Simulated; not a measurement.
## KAg (built on the sites of a database entry of CsAu): phonon inputs changed

Aim: a phonon run on KAg (built on the sites of a database entry of CsAu) at the usual settings, then tests of other inputs against it.

Main program and level: unnamed code; DFT PBEsol, scalar-relativistic, plane waves, PAW.

Most raw output is cut from this account.

The structure was built from a prototype and need not be the compound's stable phase.

### 1. Starting point

The structure is cubic, space group Pm-3m (No. 221). The conventional cell has a = 3.983 Å, b = 3.983 Å, c = 3.983 Å, α = 90.00°, β = 90.00°, γ = 90.00°. Nearest to K lie 8 Ag at 3.45 Å. Nearest to Ag lie 8 K at 3.45 Å. Farther neighbours are not listed.

### 2. Zone-centre response

The cell comes from relaxations at this level that are not shown. The zone centre comes first: it holds the modes that light can see, as far as symmetry allows. No field response is asked, since the mesh shows no gap.

Input file input.yaml:

```yaml
crystal:
  lattice:
    - [3.9831655217, 0.0, 0.0]
    - [0.0, 3.9831655217, 0.0]
    - [0.0, 0.0, 3.9831655217]
  atoms:
    - { symbol: K, position: [0.5, 0.5, 0.5] }
    - { symbol: Ag, position: [0.0, 0.0, 0.0] }
kpoints:
  mp_grid: { grid: [10, 10, 10] }
hamiltonian:
  xc: pbesol
scf:
  occupations: { method: methfessel_paxton, width: 0.15 }
output:
  eigenvalues: true
phonons:
  method: dfpt
```

Launch:

```
$ dft run input.yaml --threads 4 --pin off --max-ram 7168MiB --backend cpu --events-out ev --progress --plain --runs-dir out
```

Wall time 10 s (4 threads of Arm Neoverse V2, shared host); peak memory 0.64 GiB; 37 s of CPU time.

Numbers from this step:

```
volume per atom                                         : 31.60 Å³
gap on the k-mesh                                       : 0 eV
sum-rule residual before enforcement                    : 3.35e-5 eV/Å²
point group                                             : m-3m
highest optical mode at the zone centre (no LO-TO term) : 105.3 cm⁻¹
lowest optical zone-centre mode                         : 105.3 cm⁻¹
```

Patterns of degenerate modes are one choice out of their space. Modes at Γ, with each element's share of the kinetic energy:

```
mode  frequency (cm⁻¹)  symmetry  K %  Ag %
   1               0.0  acoustic   27    73
   2               0.0  acoustic   27    73
   3               0.0  acoustic   27    73
   4             105.3       T1u   73    27
   5             105.3       T1u   73    27
   6             105.3       T1u   73    27
```

Displacements in mode 4 (105.3 cm⁻¹), the largest set to 1:
```
K1   0.00  0.00  1.00
Ag2  0.00  0.00 -0.36
```

Before it was imposed, the acoustic sum rule was missed by 3.3e-5 eV/Å². Small misses are needed for a sound result but don't prove that mesh and cutoff are converged. The lowest optical mode is real, 105 cm⁻¹.

### 3. The dispersion

Stability and thermal properties need the whole zone. Linear response on a 2×2×2 q mesh gives force constants as far as a supercell of that size would.

input.yaml, as its differences from that of step 2:

```diff
@@ -18 +18,8 @@
   method: dfpt
+  qmesh: [2, 2, 2]
+  temperatures: { t_max: 1000, t_step: 50 }
+  qpath:
+    path:
+      - [[0.0, 0.0, 0.0], [0.0, 0.5, 0.0], [0.5, 0.5, 0.0], [0.0, 0.0, 0.0], [0.5, 0.5, 0.5], [0.0, 0.5, 0.0]]
+      - [[0.5, 0.5, 0.5], [0.5, 0.5, 0.0]]
+    npoints: 10
```

Wall time 51 s (4 threads); peak memory 0.83 GiB; 3.3 min of CPU time.

Numbers from this step:

```yaml
sum_rule_residual_before_enforcement: 3.91e-5 eV/Å²
lowest_frequency_on_the_path: -25.71 cm⁻¹
highest_frequency_on_the_path_or_at_a_solved_wavevector: 131.8 cm⁻¹
lowest_mode_on_the_q_mesh_acoustic_modes_at_gamma_apart: -25.71 cm⁻¹
```

Frequencies (cm⁻¹) solved at each irreducible wavevector; negative means imaginary. Frequencies by wavevector, by row:

```
q in reciprocal lattice units  star  mode 1  mode 2  mode 3  mode 4  mode 5  mode 6
                        0 0 0     1       0       0       0   105.3   105.3   105.3
                     0 0 -0.5     3      33    55.9    55.9    87.3    87.3   131.8
                  0 -0.5 -0.5     3   -25.7   -25.7    58.4      84     125     125
               -0.5 -0.5 -0.5     1    32.6    32.6    32.6   120.5   120.5   120.5
```

Symmetry leaves 4 wavevectors to solve. The lowest mode among them, the acoustic zeros apart, lies at q = (0, -0.5, -0.5) and is imaginary, 25.7i cm⁻¹, so the energy falls along it.

### 4. Test: three SCF iterations

The change under test: three SCF iterations. The ground state may not be reached. Against the base run the input also has no q mesh.

input.yaml, the sections that differ from step 3:

```yaml
scf:
  occupations: { method: methfessel_paxton, width: 0.15 }
  max_iter: 3
phonons:
  method: dfpt
# crystal, kpoints, hamiltonian, output: as in step 3
```

Wall time 1.7 s (4 threads); peak memory 0.38 GiB.

The run stopped without converging, so none of its numbers is a property of the system.

The fault put into the input: too few SCF iterations.

### 5. Test: Methfessel-Paxton smearing 0.05 eV

The change under test: Methfessel-Paxton smearing 0.05 eV. Smearing changes how the states near the Fermi level or the gap screen a displacement.

input.yaml, the sections that differ from step 4:

```yaml
scf:
  occupations: { method: methfessel_paxton, width: 0.05 }
phonons:
  method: dfpt
  qmesh: [2, 2, 2]
  temperatures: { t_max: 1000, t_step: 50 }
  qpath:
    path:
      - [[0.0, 0.0, 0.0], [0.0, 0.5, 0.0], [0.5, 0.5, 0.0], [0.0, 0.0, 0.0], [0.5, 0.5, 0.5], [0.0, 0.5, 0.0]]
      - [[0.5, 0.5, 0.5], [0.5, 0.5, 0.0]]
    npoints: 10
# crystal, kpoints, hamiltonian, output: as in step 4
```

The job ended after 52 s (4 threads; peak memory 0.83 GiB).

This step gave:

| Quantity | Value |
| --- | --- |
| sum-rule residual before enforcement | 9.69e-5 eV/Å² |
| lowest frequency on the path | -25.67 cm⁻¹ |
| highest frequency on the path or at a solved wavevector | 131.7 cm⁻¹ |
| lowest mode on the q mesh (acoustic modes at Γ apart) | -25.67 cm⁻¹ |

Frequencies (cm⁻¹) solved at each irreducible wavevector; negative means imaginary. Frequencies by wavevector, by row:

```
q in reciprocal lattice units  star  mode 1  mode 2  mode 3  mode 4  mode 5  mode 6
                        0 0 0     1       0       0       0   105.3   105.3   105.3
                     0 0 -0.5     3    32.9    55.9    55.9    87.3    87.3   131.7
                  0 -0.5 -0.5     3   -25.7   -25.7      59      84   124.9   124.9
               -0.5 -0.5 -0.5     1    32.5    32.5    32.5   120.5   120.5   120.5
```

Patterns of degenerate modes are one choice out of their space. Modes at Γ, with each element's share of the kinetic energy:

(Unchanged from step 2.)

With Methfessel-Paxton smearing 0.05 eV the modes on the same q mesh, paired by rank, move by up to 0.6 cm⁻¹.

### 6. Test: cold smearing 0.2 eV

The change under test: cold smearing 0.2 eV. Smearing changes how the states near the Fermi level or the gap screen a displacement.

input.yaml, as its differences from that of step 5:

```diff
@@ -13,3 +13,3 @@
 scf:
-  occupations: { method: methfessel_paxton, width: 0.05 }
+  occupations: { method: cold, width: 0.2 }
 output:
```

Run time: 52 s. Hardware: 4 threads; peak memory 0.84 GiB.

Numbers from this step:

| Item | Value |
| --- | --- |
| sum-rule residual before enforcement | 8.53e-5 eV/Å² |
| lowest frequency on the path | -25.86 cm⁻¹ |
| highest frequency on the path or at a solved wavevector | 131.2 cm⁻¹ |
| lowest mode on the q mesh (acoustic modes at Γ apart) | -25.86 cm⁻¹ |

Frequencies (cm⁻¹) solved at each irreducible wavevector; negative means imaginary. Frequencies by wavevector, by row:

```
q in reciprocal lattice units  star  mode 1  mode 2  mode 3  mode 4  mode 5  mode 6
                        0 0 0     1       0       0       0   105.3   105.3   105.3
                     0 0 -0.5     3    32.4      56      56    87.3    87.3   131.2
                  0 -0.5 -0.5     3   -25.9   -25.9    58.9    84.1     125     125
               -0.5 -0.5 -0.5     1    32.8    32.8    32.8   120.5   120.5   120.5
```

Patterns of degenerate modes are one choice out of their space. Modes at Γ, with each element's share of the kinetic energy:

(Unchanged from step 2.)

With cold smearing 0.2 eV the modes on the same q mesh, paired by rank, move by up to 0.6 cm⁻¹.

### 7. Results

```yaml
highest_optical_mode_at_the_zone_centre_no_lo_to_term_base: 105 cm⁻¹
lowest_optical_zone_centre_mode_base: 105 cm⁻¹
highest_optical_mode_at_the_zone_centre_no_lo_to_term_methfessel_paxton_smearing_0p05_ev: 105 cm⁻¹
lowest_optical_zone_centre_mode_methfessel_paxton_smearing_0p05_ev: 105 cm⁻¹
highest_optical_mode_at_the_zone_centre_no_lo_to_term_cold_smearing_0p2_ev: 105 cm⁻¹
lowest_optical_zone_centre_mode_cold_smearing_0p2_ev: 105 cm⁻¹
```

**Reading.** With three SCF iterations the run did not converge: too few SCF iterations. With Methfessel-Paxton smearing 0.05 eV the modes on the same q mesh, paired by rank, move by up to 0.6 cm⁻¹. With cold smearing 0.2 eV the modes on the same q mesh, paired by rank, move by up to 0.6 cm⁻¹. The base run itself has imaginary modes: it ran to its end, but the structure is not a minimum. The q mesh stands for a supercell only 8.0 Å across, so branches between the solved wavevectors are rough. With no gap, or one that is small against the smearing, the frequencies hang on the k mesh and the smearing, most of all near Kohn anomalies. The starting cell was built on a prototype and not taken from a measurement, so the phase need not exist. These are harmonic frequencies at zero temperature: anharmonic shifts, linewidths and thermal expansion are left out.

[Logs are printed without paths, hosts, clocks, repeated set-up lines and the standing remarks that a program may print on its own settings, such as how far it seeks lower states.]

[Hosts, paths, dates, database ids (printed as entryN), source tags and the programs' standing remarks are cut or masked in the printed files.]
